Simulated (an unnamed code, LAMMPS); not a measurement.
# Which site? N in place of O in glassy 52SiO2-24B2O3-12Na2O-12CaO (mol %) (84 atoms), part 3 of 3

At which site of glassy 52SiO2-24B2O3-12Na2O-12CaO (mol %) (84 atoms) does N in place of O cost least, and what about the site decides it?

unnamed code; Kohn-Sham DFT, PBE, PAW (set soft_2), plane waves.

The cell: 13 Si, 12 B, 6 Na, 3 Ca and 50 O. The quench rate of 50 K/ps is orders of magnitude faster than experiment. The starting topology of bonds comes from the classical model. The Brillouin zone is sampled at Γ only, in a cell whose shortest periodic width is 10 Å.

So far. Step 7 (N on a site of O, site O61): The relaxation converged after 11 steps, 0.171 eV below its start, with a largest force component of 0.040 eV/Å.

### Step 8. N on a site of O, site O82

The site has 2 bonded neighbours (Si2) at 1.63 Å on average. 

input.yaml reads:

```yaml
crystal:
  lattice:
    - [9.83552, 0.0, 0.0]
    - [0.0, 9.83552, 0.0]
    - [0.0, 0.0, 9.83552]
  atoms:
    [... atom lines 1 to 78 left out ...]
    - { symbol: O, position: [0.22728, 0.31265, 0.28346] }
    - { symbol: O, position: [0.94721, 0.62934, 0.43746] }
    - { symbol: O, position: [0.09817, 0.1302, 0.12732] }
    - { symbol: "N", position: [0.68007, 0.52327, 0.72631], spin: 0.6 }
    - { symbol: O, position: [0.55498, 0.75284, 0.92166] }
    - { symbol: O, position: [0.79531, 0.38475, 0.09381] }
magnetization:
  spin_polarized: true
kpoints:
  mp_grid: { grid: [1, 1, 1] }
hamiltonian:
  xc: pbe
scf:
  occupations: { method: fermi_dirac, width: 0.025 }
  lower_state_search: "off"
output:
  forces: true
  eigenvalues: true
relax:
  f_tol: 0.05
  max_steps: 90
```

The run is started by

```sh
$ dft run input.yaml --threads 4 --pin off --max-ram 8192MiB --backend cpu --events-out ev --progress --plain --runs-dir out
```

Numbers of over 12 decimals in the logs are rounded to 6 here.

The log of the run:

```text
[...]
Crystal: 84 atoms, lattice volume = 951.463 Å³
Basis set: ecut = 420 eV, 18805 PW (Γ), exchange–correlation on 144×144×144 points (8 copies of the dense FFT grid, shifted against one another)
Bands: 321, of which v1, the nominal top of the filled ones, is band 236 counted from 1 (235 counted from 0)
Symmetry: 1 space group operations
[...]
k-points: 1
[...]
Starting moments: Σ|m| = 1.8 μB on 3 of 84 sites
[...]
SCF iter   1: F=—  HF=-52827.198672 eV  |F-HF|=—  |Δ(HF+E_count)|=         —  Δρ=5.81e-2 (↑5.49e-2 ↓5.81e-2)  dr2=1.53e2  dr2_m=3.00e-1  M=0.024 μB ∫|m|=0.252 μB  β_m=0.30  ethr=3.10e-3  ⟨swp⟩=9.0  Hψ=3157  notcnv=0  defer=110
[...]
SCF iter   3: F=—  HF=-52787.204339 eV  |F-HF|=—  |Δ(HF+E_count)|=    1.57e1  Δρ=2.26e-2 (↑1.92e-2 ↓2.26e-2)  dr2=3.27e1  dr2_m=2.46e-1  M=0.995 μB ∫|m|=1.028 μB  β_m=0.30  ethr=3.10e-3  ⟨swp⟩=5.0  Hψ=980  notcnv=0  defer=162
[...]
SCF iter  13: F=—  HF=-52775.861758 eV  |F-HF|=—  |Δ(HF+E_count)|=   2.17e-2  Δρ=2.37e-3 (↑1.39e-3 ↓2.37e-3)  dr2=1.42e-1  dr2_m=1.47e-2  M=0.993 μB ∫|m|=1.043 μB  β_m=0.30  ethr=7.13e-5  ⟨swp⟩=5.0  Hψ=827  notcnv=0  defer=157
[...]
SCF iter  16: F=—  HF=-52775.860649 eV  |F-HF|=—  |Δ(HF+E_count)|=   1.70e-3  Δρ=1.05e-3 (↑3.73e-4 ↓1.05e-3)  dr2=2.03e-2  dr2_m=2.96e-3  M=0.997 μB ∫|m|=1.065 μB  β_m=0.52  ethr=1.28e-5  ⟨swp⟩=2.0  Hψ=960  notcnv=0  defer=157
[...]
SCF iter  23: F=-52775.860701 eV  HF=-52775.860708 eV  |F-HF|=6.63e-6  |Δ(HF+E_count)|=   1.48e-6  Δρ=2.19e-5 (↑7.15e-6 ↓2.19e-5)  dr2=8.16e-6  dr2_m=8.96e-7  M=1.000 μB ∫|m|=1.075 μB  β_m=0.64  ethr=3.72e-9  ⟨swp⟩=2.5  Hψ=1887  notcnv=0
SCF iter  24: F=-52775.860705 eV  HF=-52775.860708 eV  |F-HF|=2.11e-6  |Δ(HF+E_count)|=   2.40e-7  Δρ=1.19e-5 (↑2.29e-6 ↓1.19e-5)  dr2=2.55e-6  dr2_m=2.78e-7  M=1.000 μB ∫|m|=1.075 μB  ethr=1.73e-9  ⟨swp⟩=1.0  Hψ=1436  notcnv=0
SCF 1 converged in 24 iterations: F = -52775.860705 eV  dr2 = 2.55e-6
[...]
relax step   1: F+E_penalty+E_count = -52775.86070545 eV  Δ(F+E_penalty+E_count) = +0.000e0 eV  max|allowed force component| = 1.362e0 eV/Å  Δτ_max = 0.0000 Å  (24 SCF iters, dr2 threshold 6.25e-5 eV, accepted)
[... from here on, the SCF cycles and remarks between the steps are left out ...]
relax step   2: F+E_penalty+E_count = -52775.99453371 eV  Δ(F+E_penalty+E_count) = -1.338e-1 eV  max|allowed force component| = 8.806e-1 eV/Å  Δτ_max = 0.0422 Å  (11 SCF iters, dr2 threshold 1.00e-4 eV, accepted)
relax step   3: F+E_penalty+E_count = -52776.07413650 eV  Δ(F+E_penalty+E_count) = -7.960e-2 eV  max|allowed force component| = 2.525e-1 eV/Å  Δτ_max = 0.0727 Å  (13 SCF iters, dr2 threshold 4.85e-5 eV, accepted)
relax step   4: F+E_penalty+E_count = -52776.08716683 eV  Δ(F+E_penalty+E_count) = -1.303e-2 eV  max|allowed force component| = 2.159e-1 eV/Å  Δτ_max = 0.0414 Å  (11 SCF iters, dr2 threshold 5.25e-6 eV, accepted)
relax step   5: F+E_penalty+E_count = -52776.09619077 eV  Δ(F+E_penalty+E_count) = -9.024e-3 eV  max|allowed force component| = 1.576e-1 eV/Å  Δτ_max = 0.0254 Å  (11 SCF iters, dr2 threshold 3.83e-6 eV, accepted)
relax step   6: F+E_penalty+E_count = -52776.09930913 eV  Δ(F+E_penalty+E_count) = -3.118e-3 eV  max|allowed force component| = 1.308e-1 eV/Å  Δτ_max = 0.0129 Å  (9 SCF iters, dr2 threshold 1.32e-5 eV, accepted)
relax step   7: F+E_penalty+E_count = -52776.10382660 eV  Δ(F+E_penalty+E_count) = -4.517e-3 eV  max|allowed force component| = 4.942e-2 eV/Å  Δτ_max = 0.0321 Å  (11 SCF iters, dr2 threshold 9.12e-6 eV, accepted)
relax step   8: F+E_penalty+E_count = -52776.10382674 eV  Δ(F+E_penalty+E_count) = -1.382e-7 eV  max|allowed force component| = 4.923e-2 eV/Å  Δτ_max = 0.0000 Å  (3 SCF iters, accepted)
SCF converged after 3 iterations
Magnetization: 1.0000 μB (236.0000 up, 235.0000 down)
Absolute magnetization: 1.0818 μB (∫|ρ↑−ρ↓|, with the PAW one-centre terms)
[...]
Per-site moments (μB) at R_I (Å): [(3.454716422057508e-5, 0.649803), (-7.59978856447935e-5, 0.668929), (6.748166881021598e-6, 0.652479), (1.4967666179845794e-5, 0.660072), (-7.86851821788188e-5, 0.663046), [...]
Free energy (F): -52776.103827 eV
[...]
Internal energy: -52776.093580 eV  (E = F + TS)
E sigma→0 (E₀):  -52776.098703 eV
Entropy (-TS):   -0.010247 eV (-0.122 meV/atom)
Fermi energy:    5.001878 eV
[...]
Σ components = -52776.103827   (vs F -52776.103827, Δ=0.00e0)
--- Forces (eV/Å), atoms counted from 1 ---
  atom   1  Si     0.00021241     0.01984342     0.00118868
  atom   2  Si    -0.00081158     0.02850619    -0.00883549
  atom   3  Si    -0.01474323     0.00302256    -0.00413872
  atom   4  Si     0.01391299    -0.01370477     0.00502800
[...]
atom  84  O      0.00482287    -0.00087212    -0.01092200
  max |Σ_I F_I| component: 3.48e-5 eV/Å
--- Band table (eV) ---
[...]
--- Relaxed structure (8 steps of the walk, 8 accepted, 0 SCFs on fresh bases) ---
  F+E_penalty+E_count = -52776.10382674 eV   max|allowed force component| = 4.923e-2 eV/Å
  atoms:
    - { symbol: Si, position: [0.598536, 0.110414, 0.415595] }
    - { symbol: Si, position: [0.544259, 0.783173, 0.760195] }
    - { symbol: Si, position: [0.113702, 0.560160, 0.657462] }
    - { symbol: Si, position: [0.435188, 0.569489, 0.113143] }
[...]
- { symbol: O, position: [0.794868, 0.383993, 0.093719] }
```

The job ended after 2.7 min (4 threads of Arm Neoverse V2, shared host; peak memory 2 GiB; 11 min of CPU time).

The relaxation converged after 8 steps, 0.243 eV below its start, with a largest force component of 0.049 eV/Å.

### Step 9. N on a site of O, site O45

The site has 3 bonded neighbours (CaSi2) at 1.94 Å on average. 

Input and log are left out; they have the form of those shown for this kind of step.

Wall time 3.3 min (4 threads of Arm Neoverse V2, shared host); peak memory 2 GiB.

The relaxation converged after 9 steps, 0.223 eV below its start, with a largest force component of 0.037 eV/Å.

A closer look about the N atom, after relaxation: 10 atoms, nearest first, numbered in the order of the input, with positions taken from that point.

| atom | x | y | z | distance (Å) | bonds | moment (μB) |
| --- | --- | --- | --- | --- | --- | --- |
| N45 | 0.00 | 0.00 | 0.00 | 0.00 | 3 | 0.34 |
| Si7 | 0.09 | 0.87 | -1.43 | 1.68 | 4 | 0.00 |
| Si8 | -0.42 | -1.26 | 1.08 | 1.71 | 4 | 0.00 |
| Ca33 | 0.15 | 1.81 | 1.70 | 2.48 | 8 | 0.00 |
| O70 | 1.00 | -2.00 | 1.15 | 2.52 | 2 | 0.20 |
| O79 | 0.10 | 2.44 | -0.90 | 2.60 | 3 | 0.01 |
| O42 | -0.84 | -0.61 | 2.54 | 2.74 | 5 | 0.01 |
| O37 | -1.61 | -2.20 | 0.39 | 2.76 | 4 | 0.00 |
| O81 | -1.18 | 0.64 | -2.42 | 2.77 | 2 | 0.01 |
| O36 | 1.37 | 0.52 | -2.37 | 2.79 | 2 | 0.01 |

The column of bonds counts only the pairs O-Si within 2.08 Å, O-B within 1.83 Å, O-Na within 3.02 Å, O-Ca within 3.08 Å, Si-N within 2.12 Å, Ca-N within 2.89 Å; other neighbours, such as metal atoms beside each other in a compound, aren't counted, and periodic images can show an atom twice.

The largest move is 0.22 Å, by Na31.

### Step 10. N on a site of O, site O81

The site has 2 bonded neighbours (SiB) at 1.50 Å on average. 

Input and log are left out; they have the form of those shown for this kind of step.

Elapsed: 3.5 min, on 4 threads of Arm Neoverse V2, shared host; peak memory 2 GiB.

The relaxation converged after 12 steps, 0.264 eV below its start, with a largest force component of 0.043 eV/Å.

A closer look about the N atom, after relaxation: 14 atoms, nearest first, numbered in the order of the input, with positions taken from that point.

| atom | x | y | z | distance (Å) | bonds | moment (μB) |
| --- | --- | --- | --- | --- | --- | --- |
| N81 | 0.00 | 0.00 | 0.00 | 0.00 | 4 | 0.33 |
| B20 | -1.35 | -0.42 | -0.08 | 1.42 | 3 | -0.01 |
| Si7 | 1.22 | 0.45 | 1.09 | 1.69 | 4 | 0.00 |
| O57 | -1.61 | -1.62 | 0.46 | 2.33 | 4 | 0.13 |
| O52 | -2.35 | 0.25 | -0.81 | 2.49 | 3 | 0.00 |
| O36 | 2.59 | 0.15 | 0.29 | 2.61 | 2 | 0.01 |
| O39 | -0.60 | 2.15 | -1.43 | 2.65 | 3 | 0.03 |
| O45 | 1.08 | -0.37 | 2.49 | 2.74 | 3 | 0.02 |
| O79 | 1.18 | 2.00 | 1.66 | 2.86 | 3 | 0.00 |
| B22 | 0.36 | 1.65 | -2.38 | 2.92 | 3 | 0.00 |
| Na26 | 0.31 | -2.89 | 0.53 | 2.95 | 4 | 0.00 |
| Na29 | 1.40 | -1.05 | -2.49 | 3.04 | 5 | 0.00 |
| Si10 | -2.24 | 1.83 | -1.20 | 3.13 | 4 | 0.00 |
| O47 | 1.69 | 1.74 | -2.07 | 3.19 | 2 | 0.00 |

The column of bonds counts only the pairs O-Si within 2.08 Å, O-B within 1.83 Å, O-Na within 2.73 Å, O-Ca within 2.88 Å, Si-N within 2.08 Å, B-N within 1.82 Å, Na-N within 3.15 Å; other neighbours, such as metal atoms beside each other in a compound, aren't counted, and periodic images can show an atom twice.

The largest move is 0.30 Å, by N81.

### Step 11. The sites compared

All these cells hold the same atoms, so their energies can be compared with no chemical potential.

| site | neighbours | mean distance (Å) | atoms within 6 Å | energy over the best site (eV) | before relaxation (eV) | gain on relaxing (eV) | moment (μB) |
| --- | --- | --- | --- | --- | --- | --- | --- |
| O81 | SiB | 1.50 | 83 | 0.00 | 0.03 | 0.26 | 1.0 |
| O61 | NaSiB | 1.82 | 78 | 0.06 | 0.00 | 0.17 | 1.0 |
| O47 | B2 | 1.42 | 84 | 0.07 | 0.18 | 0.34 | 1.0 |
| O45 | CaSi2 | 1.94 | 80 | 0.11 | 0.10 | 0.22 | 1.0 |
| O58 | Na3B | 2.13 | 82 | 0.38 | 0.32 | 0.17 | 1.0 |
| O82 | Si2 | 1.63 | 81 | 0.55 | 0.56 | 0.24 | 1.0 |

Neighbours are those of the relaxed host within 2.08 Å (O-Si), 1.83 Å (O-B), 2.77 Å (O-Na), 2.88 Å (O-Ca); other pairs aren't counted.

### Step 12. Findings

The cheapest site is O81 (2 neighbours, SiB); the dearest, O82 (2 neighbours, Si2), costs 0.55 eV more. By coordination the energies over the best site are 0.00 to 0.55 eV with 2 neighbours, 0.06 to 0.11 eV with 3 neighbours and 0.38 eV with 4 neighbours. Relaxation changes the order: the best site before relaxing was O61.

Caveats: Defects are neutral and interact with their images. The reference ran with fermi-dirac smearing of 0.025 eV, but 6 of the 6 defect cells with fermi-dirac smearing of 0.025 eV, spin polarised. In a disordered cell the relaxation can also rearrange atoms far from the site. In the spin-polarised runs the search for a state of lower energy was switched off. Only 6 of the 50 O sites were tried; unless symmetry makes the others alike to these, a cheaper one may exist. A local or semilocal functional tends to spread out the unpaired spin of such defects. The pressure of 2.0 GPa says that the cell would expand at this level of theory.

The DFT runs together took 19 min of wall time.

[Logs are printed without paths, hosts, clocks, repeated set-up lines and the standing remarks that a program may print on its own settings, such as how far it seeks lower states.]

[Hosts, paths, dates, database ids (printed as entryN), source tags and the programs' standing remarks are cut or masked in the printed files.]
